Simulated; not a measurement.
# The 1T-PtSSe monolayer between two gates

Wanted: Fermi level and gate voltage of the 1T-PtSSe monolayer as it is charged.

Program: an electronic-structure code. Level of theory: plane-wave DFT, PBE-D3(BJ), built-in PAW. Results are calculated unless marked as measured.

**1. The starting structure**

The cell holds 3 atoms: 1 Se, 1 Pt and 1 S. Its edges and angles: a = 3.660 Å, b = 3.660 Å, c = 35.222 Å, α = 90.0°, β = 90.0°, γ = 120.0°. Vacuum lies along c.

**2. Relaxing the slab**

The starting cell is a guess, so the in-plane lattice and the atoms are relaxed first, with the slab cut off from its images along the normal.

input.yaml

```yaml
crystal:
  lattice:
    - [3.66, 0.0, 0.0]
    - [-1.83, 3.1696529779, 0.0]
    - [0.0, 0.0, 35.2224076465]
  atoms:
    - { symbol: Se, position: [0.6666666667, 0.3333333333, 0.4698713434] }
    - { symbol: Pt, position: [0.0, 0.0, 0.5047349583] }
    - { symbol: S, position: [0.3333333333, 0.6666666667, 0.5301286566] }
  periodic: [true, true, false]
kpoints:
  mp_grid: { grid: [12, 12, 1] }
hamiltonian:
  xc: pbe
  dispersion: d3bj
scf:
  occupations: { method: fermi_dirac, width: 0.05 }
  convergence: { dr2_threshold: 1.0e-09 }
relax:
  f_tol: 0.004
  max_steps: 90
  cell: {}
output:
  write_potential: true
  write_density: true
  volumetric_format: npy
```

Started as:

```console
$ dft run input.yaml --threads 4 --pin off --max-ram 8192MiB --backend cpu --events-out ev --progress --plain --runs-dir out
```

Numbers of over 12 decimals in the logs are rounded to 6 here.

The program printed:

```text
Warning: relax.cell: scf.convergence.dr2_threshold = 1e-9 eV is looser than the 2.041472275e-10 eV advised for a relaxation that steers and ends on the stress (1e-10 eV for each atom of the cell: 3, times the square of relax.cell.stress_2d_tol = 0.05 N/m over 12.1 Å (the atoms' height at the walk's start and 5 Å past either face), 4.125e-2 GPa, over a crystal's default 0.05). What an SCF threshold leaves in a stress goes as its square root, and in the free energy as the threshold itself, and one threshold admits the most on a small cell: [figures from the program's tests cut] Set scf.convergence.dr2_threshold to 2.041472275e-10 eV or tighter. [rest of the remark cut]
Engine: dft, aarch64-unknown-linux-gnu
Pseudopotentials: kind: paw
Pseudopotential: Se, paw, valence charge 16, recommended cutoff 420 eV (normal), Se.paw
Pseudopotential: Pt, paw, valence charge 18, recommended cutoff 420 eV (normal), Pt.paw
Pseudopotential: S, paw, valence charge 6, recommended cutoff 420 eV (normal), S.paw
Functional definition: PBE
  parameter kappa = 0.804
  parameter beta = 0.066725
  exchange = pbe_x(kappa = kappa, mu = beta*pi^2/3)
  correlation = pbe_c(beta = beta)
Crystal: 3 atoms, lattice volume = 408.613 Å³
Basis set: ecut = 420 eV, 7905 PW (Γ), exchange–correlation on 50×50×480 points (8 copies of the dense FFT grid, shifted against one another)
Bands: 24, of which v1, the nominal top of the filled ones, is band 20 counted from 1 (19 counted from 0)
Symmetry: 6 space group operations
Space group: P3m1 (ITA 156), of the structure as read, at distance tolerance 7.4e-5 Å
k-points: 19 of 144 (time reversal used)
Non-local potential: Se, projectors of the file, l = 0: 2, l = 1: 2, l = 2: 3, l = 3: 1
Non-local potential: Pt, projectors of the file, l = 0: 3, l = 1: 2, l = 2: 2, l = 3: 1
Non-local potential: S, projectors of the file, l = 0: 2, l = 1: 2, l = 2: 2
PAW form: soft (Blöchl's): semilocal exchange-correlation on the pseudo side does not see the compensation charge
PAW one-centre angular grid: Se, 590 points (default); XC on 64 Gauss nodes
PAW one-centre angular grid: Pt, 590 points (default); XC on 64 Gauss nodes
PAW one-centre angular grid: S, 110 points (default); XC on 64 Gauss nodes
Initial density: superposition of atomic densities (neutral atoms: chi_scale 0, normalization atom), corrected by the library's trained network
Initial wavefunctions: pseudopotential atomic-orbital guess
Functional: x = pbe(κ = 0.804, μ = 0.219515), c = pbe(β = 0.066725)
SCF iter   1: F=—  HF=-18895.484884 eV  |F-HF|=—  |Δ(HF+E_count)|=         —  Δρ=1.95e-3  dr2=2.99e-2  ethr=1.77e-3  ⟨swp⟩=14.8  Hψ=3785  notcnv=0
preconditioner: auto → Resta (q_TF=auto, 1.852 Å⁻¹)  ε∞=1.8  [insulator: Δε(μ)=1.067 eV  Ē_g=9.689 eV  σ=0.050 eV  W_gap=1.00  n_scr=20 (ndim 8)  ℏωp=8.6 eV  f_vac=0.830  D(μ)=0.00/eV (n_scr^D=0)  ε∞_Penn≈1.8  vacuum switching on, ρ_ref=6.8e-3 e/Å³]
SCF iter   2: F=—  HF=-18895.482452 eV  |F-HF|=—  |Δ(HF+E_count)|=   2.43e-3  Δρ=1.32e-3  dr2=3.08e-2  ethr=7.46e-5  ⟨swp⟩=4.0  Hψ=1167  notcnv=0
SCF iter   3: F=—  HF=-18895.480632 eV  |F-HF|=—  |Δ(HF+E_count)|=   1.82e-3  Δρ=7.62e-4  dr2=1.35e-2  ethr=7.46e-5  ⟨swp⟩=3.5  Hψ=855  notcnv=0
SCF iter   4: F=—  HF=-18895.479569 eV  |F-HF|=—  |Δ(HF+E_count)|=   1.06e-3  Δρ=4.01e-4  dr2=2.51e-3  ethr=3.37e-5  ⟨swp⟩=2.4  Hψ=595  notcnv=0
SCF iter   5: F=—  HF=-18895.479439 eV  |F-HF|=—  |Δ(HF+E_count)|=   1.30e-4  Δρ=1.28e-4  dr2=8.21e-5  ethr=6.27e-6  ⟨swp⟩=3.0  Hψ=727  notcnv=0
SCF iter   6: F=—  HF=-18895.479467 eV  |F-HF|=—  |Δ(HF+E_count)|=   2.83e-5  Δρ=3.96e-5  dr2=3.82e-6  ethr=2.05e-7  ⟨swp⟩=3.3  Hψ=1003  notcnv=0
SCF iter   7: F=—  HF=-18895.479529 eV  |F-HF|=—  |Δ(HF+E_count)|=   6.22e-5  Δρ=1.16e-5  dr2=6.27e-7  ethr=9.54e-9  ⟨swp⟩=3.1  Hψ=998  notcnv=0
SCF iter   8: F=—  HF=-18895.479530 eV  |F-HF|=—  |Δ(HF+E_count)|=   3.75e-7  Δρ=2.87e-6  dr2=5.57e-8  ethr=1.57e-9  ⟨swp⟩=3.2  Hψ=962  notcnv=0
SCF iter   9: F=—  HF=-18895.479530 eV  |F-HF|=—  |Δ(HF+E_count)|=   2.98e-8  Δρ=8.62e-7  dr2=2.79e-9  ethr=1.39e-10  ⟨swp⟩=3.6  Hψ=967  notcnv=0
SCF iter  10: F=-18895.479530 eV  HF=-18895.479530 eV  |F-HF|=2.18e-9  |Δ(HF+E_count)|=   8.57e-9  Δρ=2.25e-7  dr2=2.25e-10  ethr=2.50e-12  ⟨swp⟩=12.8  Hψ=3700  notcnv=0
SCF 1 converged in 10 iterations: F = -18895.479530 eV  dr2 = 2.25e-10
  greatest PAW one-centre occupation: 1.000 electrons in one spin orbital (limit 2), on the Pt atom at site 1 (counted from 0), in its partial waves of l = 0
relax step   1: F+E_penalty+E_count = -18895.47952964 eV  Δ(F+E_penalty+E_count) = +0.000e0 eV  max|allowed force component| = 3.563e0 eV/Å  Δτ_max = 0.0000 Å  P = +7.916 N/m  Ω = 408.613 Å³  fix = [c, alpha, beta]  reactions: c +0.000 N/m  (10 SCF iters, accepted)
Crystal: 3 atoms, lattice volume = 410.883 Å³
Basis set: ecut = 420 eV, 8013 PW (Γ), exchange–correlation on 50×50×480 points (8 copies of the dense FFT grid, shifted against one another)
Initial density: handed on by an earlier stage of this run
Initial wavefunctions: those handed on with the density
iter 1 solved again at ethr=2.41e-4 eV; its pass at ethr=3.10e-3 eV (dr2=9.63e-2 eV) is discarded
SCF iter   1: F=—  HF=-18896.097140 eV  |F-HF|=—  |Δ(HF+E_count)|=         —  Δρ=6.48e-3  dr2=9.77e-2  ethr=2.41e-4  ⟨swp⟩=2.5  Hψ=3450  notcnv=0
preconditioner: auto → Resta (q_TF=auto, 1.850 Å⁻¹)  ε∞=1.9  [insulator: Δε(μ)=1.368 eV  Ē_g=9.029 eV  σ=0.050 eV  W_gap=1.00  n_scr=20 (ndim 8)  ℏωp=8.6 eV  f_vac=0.821  D(μ)=0.00/eV (n_scr^D=0)  ε∞_Penn≈1.9  vacuum switching on, ρ_ref=5.9e-3 e/Å³]
SCF iter   2: F=—  HF=-18896.094636 eV  |F-HF|=—  |Δ(HF+E_count)|=   2.50e-3  Δρ=3.86e-3  dr2=1.62e-1  ethr=2.41e-4  ⟨swp⟩=3.9  Hψ=975  notcnv=0
SCF iter   3: F=—  HF=-18896.088237 eV  |F-HF|=—  |Δ(HF+E_count)|=   6.40e-3  Δρ=2.84e-3  dr2=9.67e-2  ethr=2.41e-4  ⟨swp⟩=4.4  Hψ=970  notcnv=0
SCF iter   4: F=—  HF=-18896.081182 eV  |F-HF|=—  |Δ(HF+E_count)|=   7.06e-3  Δρ=1.36e-3  dr2=1.24e-2  ethr=2.41e-4  ⟨swp⟩=2.7  Hψ=782  notcnv=0
SCF iter   5: F=—  HF=-18896.080466 eV  |F-HF|=—  |Δ(HF+E_count)|=   7.15e-4  Δρ=4.99e-4  dr2=6.84e-4  ethr=3.10e-5  ⟨swp⟩=2.3  Hψ=693  notcnv=0
SCF iter   6: F=—  HF=-18896.080618 eV  |F-HF|=—  |Δ(HF+E_count)|=   1.52e-4  Δρ=2.42e-4  dr2=3.83e-4  ethr=1.71e-6  ⟨swp⟩=2.7  Hψ=931  notcnv=0
SCF iter   7: F=—  HF=-18896.080564 eV  |F-HF|=—  |Δ(HF+E_count)|=   5.39e-5  Δρ=7.31e-5  dr2=2.78e-5  ethr=9.59e-7  ⟨swp⟩=2.6  Hψ=666  notcnv=0
SCF iter   8: F=—  HF=-18896.080518 eV  |F-HF|=—  |Δ(HF+E_count)|=   4.62e-5  Δρ=2.81e-5  dr2=4.25e-6  ethr=6.96e-8  ⟨swp⟩=3.0  Hψ=998  notcnv=0
[...]
SCF iter   2: F=—  HF=-18896.107477 eV  |F-HF|=—  |Δ(HF+E_count)|=   8.30e-4  Δρ=1.02e-3  dr2=2.23e-3  ethr=1.57e-5  ⟨swp⟩=2.5  Hψ=662  notcnv=0
SCF iter   3: F=—  HF=-18896.107856 eV  |F-HF|=—  |Δ(HF+E_count)|=   3.79e-4  Δρ=6.59e-4  dr2=6.28e-3  ethr=5.59e-6  ⟨swp⟩=3.1  Hψ=873  notcnv=0  recentre
SCF iter   4: F=—  HF=-18896.107475 eV  |F-HF|=—  |Δ(HF+E_count)|=   3.81e-4  Δρ=3.01e-4  dr2=1.91e-3  ethr=5.59e-6  ⟨swp⟩=2.6  Hψ=650  notcnv=0
SCF iter   5: F=—  HF=-18896.107312 eV  |F-HF|=—  |Δ(HF+E_count)|=   1.63e-4  Δρ=9.24e-5  dr2=2.04e-5  ethr=4.79e-6  ⟨swp⟩=1.8  Hψ=540  notcnv=0
SCF iter   6: F=—  HF=-18896.107370 eV  |F-HF|=—  |Δ(HF+E_count)|=   5.78e-5  Δρ=3.74e-5  dr2=1.10e-5  ethr=5.09e-8  ⟨swp⟩=3.5  Hψ=994  notcnv=0
SCF iter   7: F=—  HF=-18896.107375 eV  |F-HF|=—  |Δ(HF+E_count)|=   5.50e-6  Δρ=7.78e-6  dr2=2.91e-7  ethr=2.76e-8  ⟨swp⟩=2.9  Hψ=773  notcnv=0
SCF iter   8: F=—  HF=-18896.107434 eV  |F-HF|=—  |Δ(HF+E_count)|=   5.84e-5  Δρ=3.18e-6  dr2=5.55e-8  ethr=7.27e-10  ⟨swp⟩=3.4  Hψ=970  notcnv=0
SCF iter   9: F=—  HF=-18896.107434 eV  |F-HF|=—  |Δ(HF+E_count)|=   1.42e-8  Δρ=6.65e-7  dr2=3.86e-9  ethr=1.39e-10  ⟨swp⟩=2.7  Hψ=811  notcnv=0
SCF iter  10: F=-18896.107434 eV  HF=-18896.107434 eV  |F-HF|=8.59e-10  |Δ(HF+E_count)|=   1.21e-9  Δρ=1.64e-7  dr2=1.36e-10  ethr=2.50e-12  ⟨swp⟩=11.9  Hψ=3548  notcnv=0
SCF 3 converged in 10 iterations: F = -18896.107434 eV  dr2 = 1.36e-10
relax step   3: F+E_penalty+E_count = -18896.10743376 eV  Δ(F+E_penalty+E_count) = -2.685e-2 eV  max|allowed force component| = 6.083e-2 eV/Å  Δτ_max = 0.0602 Å  P = -0.394 N/m  Ω = 402.404 Å³  energy of the carried Pulay correction = +2.112e-4 eV  fix = [c, alpha, beta]  reactions: c -0.000 N/m  (10 SCF iters, accepted)
[...]
relax step   4: F+E_penalty+E_count = -18896.10813755 eV  Δ(F+E_penalty+E_count) = -7.038e-4 eV  max|allowed force component| = 1.831e-2 eV/Å  Δτ_max = 0.0029 Å  P = -0.123 N/m  Ω = 400.778 Å³  energy of the carried Pulay correction = +2.671e-4 eV  fix = [c, alpha, beta]  reactions: c -0.000 N/m  (8 SCF iters, accepted)
[...]
relax step   5: F+E_penalty+E_count = -18896.10821962 eV  Δ(F+E_penalty+E_count) = -8.207e-5 eV  max|allowed force component| = 2.824e-3 eV/Å  Δτ_max = 0.0000 Å  P = -0.001 N/m  Ω = 400.216 Å³  energy of the carried Pulay correction = +2.864e-4 eV  fix = [c, alpha, beta]  reactions: c -0.000 N/m  (8 SCF iters, accepted)
Initial wavefunctions: pseudopotential atomic-orbital guess (no wavefunctions were taken with the density)
iter 1 solved again at ethr=6.47e-7 eV; its pass at ethr=3.10e-3 eV (dr2=2.59e-4 eV) is discarded
SCF iter   1: F=—  HF=-18896.107856 eV  |F-HF|=—  |Δ(HF+E_count)|=         —  Δρ=1.44e-5  dr2=1.40e-7  ethr=6.47e-7  ⟨swp⟩=5.2  Hψ=5184  notcnv=0
eigensolver tolerance schedule: the retry pair's looser diagonalisation over-reported the residual by 1845.56 of it (diagonalisation noise at 0.63 of the residual, at the tolerance the schedule requests for it); recorded, not acted on — ethr = c·dr2/N_el stays at c = 1.0e-1
preconditioner: auto → Resta (q_TF=auto, 1.859 Å⁻¹)  ε∞=1.9  [insulator: Δε(μ)=1.552 eV  Ē_g=8.991 eV  σ=0.050 eV  W_gap=1.00  n_scr=20 (ndim 8)  ℏωp=8.7 eV  f_vac=0.819  D(μ)=0.00/eV (n_scr^D=0)  ε∞_Penn≈1.9  vacuum switching on, ρ_ref=5.9e-3 e/Å³]
SCF iter   2: F=—  HF=-18896.107981 eV  |F-HF|=—  |Δ(HF+E_count)|=   1.25e-4  Δρ=7.49e-6  dr2=3.64e-8  ethr=3.50e-10  ⟨swp⟩=5.0  Hψ=1587  notcnv=0
SCF iter   3: F=—  HF=-18896.107981 eV  |F-HF|=—  |Δ(HF+E_count)|=   2.37e-8  Δρ=1.88e-6  dr2=4.64e-8  ethr=9.09e-11  ⟨swp⟩=2.7  Hψ=915  notcnv=0
SCF iter   4: F=—  HF=-18896.107981 eV  |F-HF|=—  |Δ(HF+E_count)|=  9.09e-11  Δρ=1.25e-6  dr2=5.01e-8  ethr=9.09e-11  ⟨swp⟩=2.7  Hψ=702  notcnv=0
SCF iter   5: F=—  HF=-18896.107981 eV  |F-HF|=—  |Δ(HF+E_count)|=   3.14e-9  Δρ=6.58e-7  dr2=6.63e-9  ethr=9.09e-11  ⟨swp⟩=1.8  Hψ=604  notcnv=0
SCF iter   6: F=-18896.107981 eV  HF=-18896.107981 eV  |F-HF|=5.20e-10  |Δ(HF+E_count)|=  5.35e-10  Δρ=2.49e-7  dr2=3.47e-10  ethr=2.50e-12  ⟨swp⟩=13.5  Hψ=3965  notcnv=0
SCF 6 converged in 6 iterations: F = -18896.107981 eV  dr2 = 3.47e-10
relax step   6: F+E_penalty+E_count = -18896.10798100 eV  Δ(F+E_penalty+E_count) = +2.386e-4 eV  max|allowed force component| = 2.794e-3 eV/Å  Δτ_max = 0.0000 Å  P = -0.004 N/m  Ω = 400.216 Å³  fix = [c, alpha, beta]  reactions: c -0.000 N/m  stress off target by 3.97e-3 N/m on what of the cell is left free  SCF on the basis re-selected at this cell (its energy is not comparable with the rows above)  (6 SCF iters)
basis re-selected at this cell: Δ(F+E_penalty+E_count) = +2.386e-4 eV, ΔP = -0.003 N/m vs the last step (what re-selecting the basis moved, of the pressure what is left beyond the Pulay correction that the steps carried, after the strain that the cell walked since its last selection, with what the two solves' SCF thresholds leave and, on support functions, any second-order correction that the steps lacked; it is no m [...]
WARN: The output density's exchange-correlation potential varies sharply where the density is thin. Do not read a vacuum level from v_tot or v_xc, or from such a field of the output density. On a cell that repeats whose density bears no net charge and no dipole along the vacuum's axis use v_es (v_loc + v_h of the components); under efield.dipole_correction with no amplitude use v_es + v_field, which holds any externa [...]
SCF converged after 6 iterations
Free energy (F): -18896.107981 eV
Harris-Foulkes:  -18896.107981 eV  (|F-HF|=5.20e-10)
Internal energy: -18896.107981 eV  (E = F + TS)
E sigma→0 (E₀):  -18896.107981 eV
Entropy (-TS):   -0.000000 eV (-0.000 meV/atom)
Fermi energy:    -5.167530 eV
--- Per-component energies (eV) ---
  E_band       = -1330.008099
  E_kinetic    = 861.360770
  E_local      = -101683.949815  (includes V_loc(G=0)·N_el)
  E_nonlocal   = -367.983477
  E_hartree    = 50211.756753
  E_xc         = -462.671895
  E_vxc        = -487.865355  (∫ρ·V_xc dr)
  E_paw        = -11965.659103  (= ΣΔE_a)
  E_vpaw       = -75.084800  (= ΣTr[D̂ρ^β])
  E_aug_tail   = -0.000391  (compensation charges beyond the density's cutoff)
  E_ewald      = 44511.901749
  E_disp       = -0.862572  (pairwise vdW)
  E_smearing   = -0.000000  (= −TS)
  E_closure    = 0.000000  (closes the sum)
  Σ components = -18896.107981   (vs F -18896.107981, Δ=0.00e0)
--- Forces (eV/Å), atoms counted from 1 ---
  atom   1  Se     0.00000000     0.00000000    -0.00128853
  atom   2  Pt     0.00000000    -0.00000000     0.00279424
  atom   3  S     -0.00000000     0.00000000    -0.00150555
  max |Σ_I F_I| component: 1.60e-7 eV/Å
--- 2D stress c σ (N/m, compression-positive) ---
       -0.003965      -0.000000      -0.000000
       -0.000000      -0.003965       0.000000
       -0.000000       0.000000      -0.000000
  P = ½ c Tr σ = -0.0040 N/m
--- Band table (eV; the first three rows and the last of 19) ---
  k-point 0: bands = [... 16 lower, -7.1983, -6.5768, -6.0826, -6.0826, -2.8811, -2.8811, -1.2028, -0.3590]
  k-point 1: bands = [... 16 lower, -7.4075, -6.5697, -6.0610, -6.0114, -3.3516, -2.9983, -1.0033, -0.1930]
  k-point 2: bands = [... 16 lower, -7.8625, -6.4193, -6.0892, -5.9833, -4.1508, -3.2149, -0.5559, 0.1990]
  k-point 18: bands = [... 16 lower, -8.6358, -8.1490, -6.9693, -6.7056, -4.2887, -3.7910, 0.3960, 2.4205]
  the weakly bound empty levels are not read free of the cell's end (no_gap_told)
--- Relaxed structure (5 steps of the walk, 5 accepted, 1 SCFs on fresh bases) ---
  F+E_penalty+E_count = -18896.10798100 eV   max|allowed force component| = 2.794e-3 eV/Å   (the final SCF, on the basis selected at the relaxed cell)
  cell:  # Å, volume = 400.2163 Å³
    - [3.622201, 0, 0]
    - [-1.811100, 3.136918, 0]
    - [0, 0, 35.2224076465]
  atoms:
    - { symbol: Se, position: [0.666667, 0.333333, 0.464428] }
    - { symbol: Pt, position: [-2.7041234873453278e-18, -7.7260671067009e-19, 0.502856] }
    - { symbol: S, position: [0.333333, 0.666667, 0.537451] }
```

It took 24 s on 4 threads of Arm Neoverse V2, shared host; peak memory 0.75 GiB.

Relaxation path:

```csv
step,energy less that of the first step (eV),largest force component (eV/Å),volume (Å³)
1,0.0000,3.5628,408.61
2,-0.6011,0.5601,410.88
3,-0.6279,0.0608,402.40
4,-0.6286,0.0183,400.78
5,-0.6287,0.0028,400.22
6*,-0.6285,0.0028,400.22
```

Relaxation steps marked * repeat the geometry before them on a plane-wave basis chosen anew for their cell, so energy and pressure can jump there.

The run keeps the 6 symmetry operations that it works with, so distortions that break them were not tested.

| cell as run | before | after | change |
| --- | --- | --- | --- |
| a (Å) | 3.660 | 3.622 | -1.0 % |
| b (Å) | 3.660 | 3.622 | -1.0 % |

The atoms that moved most (Å, along periodic axes as changes of fractional coordinates times the final cell, across vacuum about the mean position):

| atom | dx | dy | dz | length |
| --- | --- | --- | --- | --- |
| S3 | 0.000 | 0.000 | 0.258 | 0.258 |
| Se1 | 0.000 | 0.000 | -0.192 | 0.192 |
| Pt2 | 0.000 | 0.000 | -0.066 | 0.066 |

Final coordinates:

```xyz
3
Lattice="3.6222 0.0000 0.0000 -1.8111 3.1369 0.0000 0.0000 0.0000 35.2224" Properties=species:S:1:pos:R:3
Se    1.8111    1.0456   16.3583
Pt    0.0000    0.0000   17.7118
S     0.0000    2.0913   18.9303
```

The lattice constant a goes from 3.660 to 3.622 Å.

(Part 1 of 4 ends here.)

[Logs are printed without paths, hosts, clocks, repeated set-up lines and the standing remarks that a program may print on its own settings, such as how far it seeks lower states.]

[Hosts, paths, dates, database ids (printed as entryN), source tags and the programs' standing remarks are cut or masked in the printed files.]

[Maps of the electrostatic potential energy from the program leave out the sawtooth potential of an applied field or a dipole correction, so their vacuum need not be flat; planar profiles and work functions include it.]
